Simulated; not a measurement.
# Barriers and T(E) in Si/ZnS/Ca, part 4 of 5

Wanted: barrier heights, local density of states and T(E) for Si/ZnS/Ca. The semiconductor is Si diamond(111), undoped, with its far face capped by hydrogen, and the metal is Ca fcc(111), with ZnS wurtzite(0001) between them (whole bilayers). After relaxation the nearest pair at the metal is Ca–Zn at 3.13 Å, along the normal. The common net has a side of 3.868 Å, which strains the semiconductor by +0.0 %, the layer between by +0.5 % and the metal by -0.9 %, against typed lattice constants near PBE's. The first steps treat the bulk crystals alone.

PBE DFT, plane waves, PAW files (the session's first sound run).

So far. Step 4 (Relaxation): The largest force component on a free atom ends at 0.0075 eV/Å. At one or more of this run's solves the program warned of density in the dipole ramp over its bound, where dipole, forces and levels can be off. Step 5 (The contact's transmission, atomic planes in the …): The semiconductor's channels close between -0.60 and +0.05 eV. In the worse lead the potential repeats within 64 meV, which the program flags as too much for a lead, so the lead is short or a field runs through it.

**6. The contact's transmission, atomic planes in the barrier 8, gap between the electrodes 15.87 Å**

Level of this step: PBE DFT, plane waves, PAW files; ballistic transmission by layer matching between semi-infinite leads.

System of this step: Si/ZnS/Ca. The cell holds 30 atoms: 12 Si, 4 S, 4 Zn, 9 Ca and 1 H. Its edges and angles: a = 3.868 Å, b = 3.868 Å, c = 73.387 Å, α = 90.0°, β = 90.0°, γ = 120.0°. Regions: left electrode, 12 atoms (12 Si); barrier, 8 atoms (4 S and 4 Zn); right electrode, 9 atoms (9 Ca). Vacuum lies along c.

A thicker layer between them.

Input file input.yaml:

```yaml
crystal:
  lattice:
    - [3.868, 0.0, 0.0]
    - [-1.934, 3.3497862618, 0.0]
    - [0.0, 0.0, 73.3872768174]
  atoms:
    - { symbol: Si, position: [0.0, 0.0, 0.1158238917] }
    - { symbol: Si, position: [0.33333333, 0.66666667, 0.1265820031] }
    - { symbol: Si, position: [0.33333333, 0.66666667, 0.1588563375] }
    - { symbol: Si, position: [0.66666667, 0.33333333, 0.1696144489] }
    - { symbol: Si, position: [0.66666667, 0.33333333, 0.2018887832] }
    - { symbol: Si, position: [0.0, 0.0, 0.2126468947] }
    - { symbol: Si, position: [0.0, 0.0, 0.244921229] }
    - { symbol: Si, position: [0.33333333, 0.66666667, 0.2556793405] }
    - { symbol: Si, position: [0.33333333, 0.66666667, 0.2879536748] }
    - { symbol: Si, position: [0.66666667, 0.33333333, 0.2987117862] }
    - { symbol: Si, position: [0.66666667, 0.33333333, 0.330901733] }
    - { symbol: Si, position: [0.0, 0.0, 0.3407080249] }
    - { symbol: S, position: [0.0, 0.0, 0.3712109742] }
    - { symbol: Zn, position: [0.33333333, 0.66666667, 0.3836091373] }
    - { symbol: S, position: [0.33333333, 0.66666667, 0.4145942497] }
    - { symbol: Zn, position: [0.0, 0.0, 0.4275079419] }
    - { symbol: S, position: [0.0, 0.0, 0.4580108912] }
    - { symbol: Zn, position: [0.33333333, 0.66666667, 0.4704090542] }
    - { symbol: S, position: [0.33333333, 0.66666667, 0.5013941667] }
    - { symbol: Zn, position: [0.0, 0.0, 0.5143078588] }
    - { symbol: Ca, position: [0.0, 0.0, 0.5569555233] }
    - { symbol: Ca, position: [0.33333333, 0.66666667, 0.6001820083] }
    - { symbol: Ca, position: [0.66666667, 0.33333333, 0.6436481666] }
    - { symbol: Ca, position: [0.0, 0.0, 0.6871427419] }
    - { symbol: Ca, position: [0.33333333, 0.66666667, 0.7306373173] }
    - { symbol: Ca, position: [0.66666667, 0.33333333, 0.7741318926] }
    - { symbol: Ca, position: [0.0, 0.0, 0.8176264679] }
    - { symbol: Ca, position: [0.33333333, 0.66666667, 0.8611210433] }
    - { symbol: Ca, position: [0.66666667, 0.33333333, 0.9046156186] }
    - { symbol: H, position: [0.0, 0.0, 0.0953843814] }
kpoints:
  mp_grid: { grid: [8, 8, 1] }
scf:
  occupations: { method: fermi_dirac, width: 0.1 }
  max_iter: 150
hamiltonian:
  xc: pbe
efield:
  axis: 3
  dipole_correction: true
output:
  transmission:
    kmesh: [12, 12]
    e_range: [-2.5, 2.5]
    de: 0.05
    leads: [[4, 6], [25, 26]]
  dos: { projected: true, e_range: [-6, 5], de: 0.05 }
  write_potential: true
  write_density: true
  volumetric_format: npy
```

Run with:

```
> dft run input.yaml --threads 4 --pin off --max-ram 10240MiB --backend cpu --events-out ev --progress --plain --runs-dir out
```

Numbers of over 12 decimals in the logs are rounded to 6 here.

Log:

```text
[...]
Crystal: 30 atoms, lattice volume = 950.877 Å³
Basis set: ecut = 420 eV, 18725 PW (Γ)
Bands: 136, of which v1, the nominal top of the filled ones, is band 106 counted from 1 (105 counted from 0)
Symmetry: 6 space group operations
[...]
k-points: 10 of 64 (time reversal used)
[...]
SCF iter   1: F=—  HF=-40886.564154 eV  |F-HF|=—  |Δ(HF+E_count)|=         —  Δρ=4.11e-3  dr2=4.69e1  ethr=1.77e-3  p=0.054 e·Å  D=1.03e-2 V/Å  ΔV_dip=-0.75 eV  dr2_dipole=7.94e0  V_vac-E_F(+/−)=2.46/3.38 eV  ⟨swp⟩=18.0  Hψ=9331  notcnv=0
[...]
SCF iter  12: F=-40886.303735 eV  HF=-40886.303735 eV  |F-HF|=1.41e-8  |Δ(HF+E_count)|=   4.96e-9  Δρ=1.01e-6  dr2=3.25e-8  ethr=4.74e-11  p=0.083 e·Å  D=1.57e-2 V/Å  ΔV_dip=-1.15 eV  dr2_dipole=5.75e-9  V_vac-E_F(+/−)=2.79/4.09 eV  ⟨swp⟩=16.4  Hψ=5302  notcnv=0
[...]
SCF 1 converged in 12 iterations: F = -40886.303735 eV  dr2 = 3.25e-8
[...]
transmission: 137 of 1368 steps passed
transmission: 274 of 1368 steps passed
[...]
transmission: 1368 of 1368 steps passed
[...]
SCF converged after 12 iterations
Free energy (F): -40886.303735 eV
[...]
Internal energy: -40885.869884 eV  (E = F + TS)
E sigma→0 (E₀):  -40886.086810 eV
Entropy (-TS):   -0.433851 eV (-14.462 meV/atom)
Fermi energy:    4.388783 eV
Dipole field:    D = 0.015666 V/Å  (p = 0.082325 e·Å, saw-weighted, corrected)
Work function:   Φ+ = 2.7973 eV (in doubt: plateau slope 7.8e-1 eV/Å)   Φ− = 4.0907 eV (in doubt: plateau slope 1.6e-2 eV/Å)
[...]
--- Band table (eV; the first three rows and the last of 10) ---
  k-point 0: bands = [... 102 lower, 3.4026, 3.6834, 3.6834, 3.8029, 4.2444, 4.3188, 4.6381, 4.9679, ... 26 higher]
  k-point 1: bands = [... 102 lower, 3.1648, 3.3749, 3.4680, 4.0543, 4.3763, 4.7099, 4.7760, 5.0547, ... 26 higher]
  k-point 2: bands = [... 102 lower, 3.0612, 3.4941, 3.9002, 4.2857, 4.5921, 4.6329, 4.9053, 5.0938, ... 26 higher]
  k-point 9: bands = [... 102 lower, 4.2496, 4.3137, 4.3959, 4.4286, 4.5747, 4.7147, 4.7458, 4.8236, ... 26 higher]
--- Transmission ---
  basis      : 121 plane waves across, 72 finite elements along
  points     : 19, standing for a mesh of 12 x 12
[...]
channels       : 4.166667e-2 a spin
[...]
slowest decay  : 0.0916 /Å at (0.5000, 0.0000)
[...]
channels       : 9.861111e-1 a spin
[...]
slowest decay  : 0.0100 /Å at (0.1667, 0.1667)
  junction   : crystal 0 to crystal 1, 16.40 to 55.22 Å
    transmission   : 8.734530e-6 a spin
[...]
```

Run time: 4.6 min. Hardware: 4 threads of Arm Neoverse V1, shared host; peak memory 3.3 GiB; 15 min of CPU time.

Numbers from this step:

| Item | Value |
| --- | --- |
| free energy | -40886.3037 eV |
| Fermi energy | 4.389 eV |
| transmission at the Fermi level (a spin, zone mean) | 8.73e-6 |
| channels of the lower lead | 0.04167 |
| potential step in the lower lead | 82.3 meV |

One spin. Table of transmission, zone mean by energy, zero at the Fermi level:

energy (eV), transmission, zone mean and a bar:
```
    -2.50      0.035 #######
    -2.35      0.011 ##
    -2.25      0.004 #
    -2.10      0.003 #
    -1.95      0.001 
    -1.80      0.001 
    -1.70      0.001 
    -1.55      0.001 
    -1.40      0.001 
    -1.30      0.001 
    -1.15      0.001 
    -1.00      0.000 
    -0.90      0.000 
    -0.75      0.000 
    -0.60      0.000 
    -0.45      0.000 
    -0.35      0.000 
    -0.20      0.000 
    -0.05      0.000 
     0.00      0.000 
     0.05      0.000 
     0.20      0.001 
     0.35      0.002 
     0.45      0.018 ###
     0.60      0.003 #
     0.75      0.005 #
     0.90      0.010 ##
     1.00      0.040 #######
     1.15      0.079 ###############
     1.30      0.070 #############
     1.40      0.058 ###########
     1.55      0.077 ##############
     1.70      0.117 ######################
     1.75      0.160 ##############################
     1.80      0.153 #############################
     1.95      0.090 #################
     2.05      0.142 ###########################
     2.10      0.096 ##################
     2.25      0.071 #############
     2.35      0.017 ###
     2.45      0.044 ########
     2.50      0.015 ###
```

One spin. Open channels, zone mean against energy, zero at the Fermi level:

```csv
energy (eV),lower lead,upper lead
-2.400,1.59,0.424
-2.200,1.55,0.424
-2.000,1.30,0.590
-1.800,1.05,0.590
-1.600,0.854,0.632
-1.400,0.646,0.757
-1.200,0.354,0.840
-1.000,0.312,0.833
-0.800,0.146,0.812
-0.600,0,0.854
-0.400,0,0.833
-0.200,0,0.625
0.000,0.0417,0.986
0.200,0.125,0.778
0.400,0.333,0.986
0.600,0.583,1.26
0.800,0.75,1.05
1.000,1.03,1.22
1.200,1.36,1.11
1.400,1.82,1.07
1.600,2.07,0.944
1.800,2.15,0.903
2.000,2.16,0.778
2.200,1.78,0.611
2.400,1.87,0.590
```

Transmission over k1 and k2. At 0.0000 eV from the Fermi level.

Ten even steps from '0' (0.00 × 1e-4) to '9' (2.10 × 1e-4):
```
090000900000
000000000000
000000000000
000000000000
000000000000
090000000009
000000000000
000000000000
000000000000
000000000000
000000900009
000000000000
```
Columns: k1 (b1) from -0.5 to 0.417; rows upwards: k2 (b2) from -0.5 to 0.417.

Projected DOS an atom over height of the atomic layer and energy from the Fermi level. Layers: H Si Si Si Si Si Si Si Si Si Si Si Si S Zn S Zn S Zn S Zn Ca Ca Ca Ca Ca Ca Ca Ca Ca; projections on atoms miss part of the total, and the computed bands can run out at the top of the range; a column is the mean of 2 neighbouring layers, the last of those left over.

Ten even steps from '0' (0.00 states/eV) to '9' (1.24 states/eV), each cell a mean:
```
122224420000000
011122510000000
001122400021110
000000000010111
000001100123333
000000000034444
000000000035555
112110000024544
122211000023333
133321000323333
266664201313332
265554214711221
264555346612112
366656369911121
345455478511101
345555587310010
443555664200000
543433753210000
112112762310000
001112622620000
011113923310000
001111425310000
```
Columns: height of the atomic layer (Å) from 7.75 to 64.8 (not evenly spaced); rows upwards: energy from the Fermi level (eV) from -6 to 1.2.

The semiconductor's channels close between -0.65 and +0.00 eV. In the worse lead the potential repeats within 82 meV, which the program flags as too much for a lead, so the lead is short or a field runs through it. At one or more of this run's solves the program warned of density in the dipole ramp over its bound, where dipole, forces and levels can be off.

**7. The first cell with another functional**

This step: LDA DFT, plane waves, PAW files; ballistic transmission by layer matching between semi-infinite leads.

System of this step: Si/ZnS/Ca. The cell holds 26 atoms: 12 Si, 2 S, 2 Zn, 9 Ca and 1 H. Cell: a = 3.868 Å, b = 3.868 Å, c = 67.017 Å, α = 90.0°, β = 90.0°, γ = 120.0°. Regions: left electrode, 12 atoms (12 Si); barrier, 4 atoms (2 S and 2 Zn); right electrode, 9 atoms (9 Ca). Vacuum lies along c.

The first cell is run again with another functional of like gap, which tests the alignment more than the gap.

Input file input.yaml:

```yaml
crystal:
  lattice:
    - [3.868, 0.0, 0.0]
    - [-1.934, 3.3497862618, 0.0]
    - [0.0, 0.0, 67.0172672842]
  atoms:
    - { symbol: Si, position: [0.0, 0.0, 0.1268329842] }
    - { symbol: Si, position: [0.33333333, 0.66666667, 0.138613657] }
    - { symbol: Si, position: [0.33333333, 0.66666667, 0.1739556757] }
    - { symbol: Si, position: [0.66666667, 0.33333333, 0.1857363485] }
    - { symbol: Si, position: [0.66666667, 0.33333333, 0.2210783671] }
    - { symbol: Si, position: [0.0, 0.0, 0.23285904] }
    - { symbol: Si, position: [0.0, 0.0, 0.2682010586] }
    - { symbol: Si, position: [0.33333333, 0.66666667, 0.2799817315] }
    - { symbol: Si, position: [0.33333333, 0.66666667, 0.3153237501] }
    - { symbol: Si, position: [0.66666667, 0.33333333, 0.327104423] }
    - { symbol: Si, position: [0.66666667, 0.33333333, 0.362354033] }
    - { symbol: Si, position: [0.0, 0.0, 0.3730924156] }
    - { symbol: S, position: [0.0, 0.0, 0.4064946786] }
    - { symbol: Zn, position: [0.33333333, 0.66666667, 0.4200712904] }
    - { symbol: S, position: [0.33333333, 0.66666667, 0.4540015462] }
    - { symbol: Zn, position: [0.0, 0.0, 0.4681426883] }
    - { symbol: Ca, position: [0.0, 0.0, 0.514844025] }
    - { symbol: Ca, position: [0.33333333, 0.66666667, 0.5621791992] }
    - { symbol: Ca, position: [0.66666667, 0.33333333, 0.6097768276] }
    - { symbol: Ca, position: [0.0, 0.0, 0.6574055742] }
    - { symbol: Ca, position: [0.33333333, 0.66666667, 0.7050343208] }
    - { symbol: Ca, position: [0.66666667, 0.33333333, 0.7526630674] }
    - { symbol: Ca, position: [0.0, 0.0, 0.800291814] }
    - { symbol: Ca, position: [0.33333333, 0.66666667, 0.8479205606] }
    - { symbol: Ca, position: [0.66666667, 0.33333333, 0.8955493072] }
    - { symbol: H, position: [0.0, 0.0, 0.1044506928] }
kpoints:
  mp_grid: { grid: [8, 8, 1] }
scf:
  occupations: { method: fermi_dirac, width: 0.1 }
  max_iter: 150
hamiltonian:
  xc: lda
efield:
  axis: 3
  dipole_correction: true
output:
  transmission:
    kmesh: [12, 12]
    e_range: [-2.5, 2.5]
    de: 0.05
    leads: [[4, 6], [21, 22]]
  dos: { projected: true, e_range: [-6, 5], de: 0.05 }
  write_potential: true
  write_density: true
  volumetric_format: npy
```

Log:

```text
[...]
Crystal: 26 atoms, lattice volume = 868.341 Å³
Basis set: ecut = 420 eV, 17119 PW (Γ)
Bands: 114, of which v1, the nominal top of the filled ones, is band 88 counted from 1 (87 counted from 0)
Symmetry: 6 space group operations
[...]
k-points: 10 of 64 (time reversal used)
[...]
SCF iter   1: F=—  HF=-31506.050630 eV  |F-HF|=—  |Δ(HF+E_count)|=         —  Δρ=7.27e-3  dr2=1.54e2  ethr=1.77e-3  p=0.021 e·Å  D=4.33e-3 V/Å  ΔV_dip=-0.29 eV  dr2_dipole=1.44e2  V_vac-E_F(+/−)=2.91/3.32 eV  ⟨swp⟩=16.3  Hψ=7585  notcnv=0
[...]
SCF iter  12: F=-31505.383816 eV  HF=-31505.383816 eV  |F-HF|=5.33e-8  |Δ(HF+E_count)|=   4.38e-9  Δρ=1.62e-6  dr2=7.50e-8  ethr=5.71e-11  p=0.087 e·Å  D=1.80e-2 V/Å  ΔV_dip=-1.21 eV  dr2_dipole=5.80e-11  V_vac-E_F(+/−)=2.97/4.28 eV  ⟨swp⟩=25.9  Hψ=5497  notcnv=0
[...]
SCF 1 converged in 12 iterations: F = -31505.383816 eV  dr2 = 7.50e-8
[...]
transmission: 118 of 1178 steps passed
transmission: 236 of 1178 steps passed
[...]
transmission: 1178 of 1178 steps passed
[...]
SCF converged after 12 iterations
Free energy (F): -31505.383816 eV
[...]
Internal energy: -31504.951340 eV  (E = F + TS)
E sigma→0 (E₀):  -31505.167578 eV
Entropy (-TS):   -0.432476 eV (-16.634 meV/atom)
Fermi energy:    3.857831 eV
Dipole field:    D = 0.018040 V/Å  (p = 0.086567 e·Å, saw-weighted, corrected)
Work function:   Φ+ = 2.9738 eV (in doubt: plateau slope 5.0e-1 eV/Å)   Φ− = 4.2790 eV
[...]
--- Band table (eV; the first three rows and the last of 10) ---
  k-point 0: bands = [... 84 lower, 3.0072, 3.2383, 3.2728, 3.2728, 3.8170, 4.0070, 4.1254, 4.4373, ... 22 higher]
  k-point 1: bands = [... 84 lower, 2.7722, 2.8116, 3.0598, 3.4498, 3.8640, 4.1730, 4.4811, 4.6157, ... 22 higher]
  k-point 2: bands = [... 84 lower, 2.5866, 2.9509, 3.3430, 3.7285, 4.0312, 4.2471, 4.3387, 4.5910, ... 22 higher]
  k-point 9: bands = [... 84 lower, 3.7143, 3.7845, 3.8549, 3.9008, 4.0283, 4.1378, 4.1929, 4.2426, ... 22 higher]
--- Transmission ---
  basis      : 121 plane waves across, 62 finite elements along
  points     : 19, standing for a mesh of 12 x 12
[...]
channels       : 0.000000e0 a spin
[...]
slowest decay  : 0.0349 /Å at (0.4167, 0.0000)
[...]
channels       : 1.111111e0 a spin
[...]
junction   : crystal 0 to crystal 1, 16.40 to 48.85 Å
    transmission   : 0.000000e0 a spin
[...]
```

It took 4.2 min on 4 threads; peak memory 2.7 GiB; 13 min of CPU time.

Numbers from this step:

| Property | Result |
| --- | --- |
| free energy | -31505.3838 eV |
| Fermi energy | 3.858 eV |
| transmission at the Fermi level (a spin, zone mean) | 0 |
| channels of the lower lead | 0 |
| channels of the upper lead | 1.111 |
| potential step in the lower lead | 63.2 meV |
| potential step in the upper lead | 5.9 meV |

One spin. The transmission, zone mean by energy, zero at the Fermi level:

energy (eV), transmission, zone mean and a bar:
```
    -2.50      0.041 ###
    -2.35      0.038 ###
    -2.25      0.037 ###
    -2.10      0.043 ####
    -1.95      0.030 ##
    -1.80      0.029 ##
    -1.70      0.029 ##
    -1.55      0.029 ##
    -1.40      0.027 ##
    -1.30      0.023 ##
    -1.15      0.020 ##
    -1.00      0.009 #
    -0.90      0.005 
    -0.75      0.000 
    -0.60      0.000 
    -0.45      0.000 
    -0.35      0.000 
    -0.20      0.000 
    -0.05      0.000 
     0.00      0.000 
     0.05      0.002 
     0.20      0.019 ##
     0.35      0.101 ########
     0.45      0.089 #######
     0.50      0.172 ##############
     0.60      0.065 #####
     0.75      0.094 ########
     0.90      0.056 #####
     1.00      0.186 ###############
     1.15      0.304 #########################
     1.25      0.364 ##############################
     1.30      0.325 ###########################
     1.40      0.254 #####################
     1.55      0.170 ##############
     1.60      0.218 ##################
     1.70      0.220 ##################
     1.80      0.202 #################
     1.95      0.136 ###########
     2.10      0.082 #######
     2.25      0.033 ###
     2.35      0.034 ###
     2.50      0.014 #
```

One spin. Table of open channels, zone mean by energy, zero at the Fermi level:

```
energy (eV)  lower lead  upper lead
     -2.400        1.55       0.424
     -2.200        1.59       0.424
     -2.000        1.30       0.590
     -1.800        1.34       0.590
     -1.600       0.938       0.632
     -1.400       0.604       0.757
     -1.200       0.562       0.840
     -1.000       0.312       0.854
     -0.800       0.146       0.812
     -0.600       0.104       0.854
     -0.400           0       0.833
     -0.200           0       0.625
      0.000           0        1.11
      0.200       0.125       0.778
      0.400       0.333        1.07
      0.600         0.5        1.26
      0.800        0.75        1.01
      1.000       0.986        1.30
      1.200        1.36        1.15
      1.400        1.65        1.07
      1.600        2.03       0.944
      1.800        2.15       0.944
      2.000        2.28       0.653
      2.200        1.87         0.5
      2.400        1.87       0.924
```

Projected DOS an atom over height of the atomic layer and energy from the Fermi level. Layers: H Si Si Si Si Si Si Si Si Si Si Si Si S Zn S Zn Ca Ca Ca Ca Ca Ca Ca Ca Ca; projections on atoms miss part of the total, and the computed bands can run out at the top of the range; a column is the mean of 2 neighbouring layers, the last of those left over.

Ten even steps from '0' (0.00 states/eV) to '9' (1.06 states/eV), each cell a mean:
```
0122335100000
0111222020110
0000001020001
0000011122223
0000000135445
0000000035555
1222110036666
1222110025545
2454321123344
3666652423333
2665652413343
3645563811212
3877674712222
3665677711111
4565556911111
3445547500000
5445559400000
5444337310000
0011137420000
0111139520000
0111125620000
0111112100000
```
Columns: height of the atomic layer (Å) from 7.75 to 58.4 (not evenly spaced); rows upwards: energy from the Fermi level (eV) from -6 to 0.95.

The semiconductor's channels close between -0.50 and +0.05 eV. In the worse lead the potential repeats within 63 meV, which the program flags as too much for a lead, so the lead is short or a field runs through it. At one or more of this run's solves the program warned of density in the dipole ramp over its bound, where dipole, forces and levels can be off.

(Part 4 of 5 ends here.)

[Logs are printed without paths, hosts, clocks, repeated set-up lines and the standing remarks that a program may print on its own settings, such as how far it seeks lower states.]

[Hosts, paths, dates, database ids (printed as entryN), source tags and the programs' standing remarks are cut or masked in the printed files.]
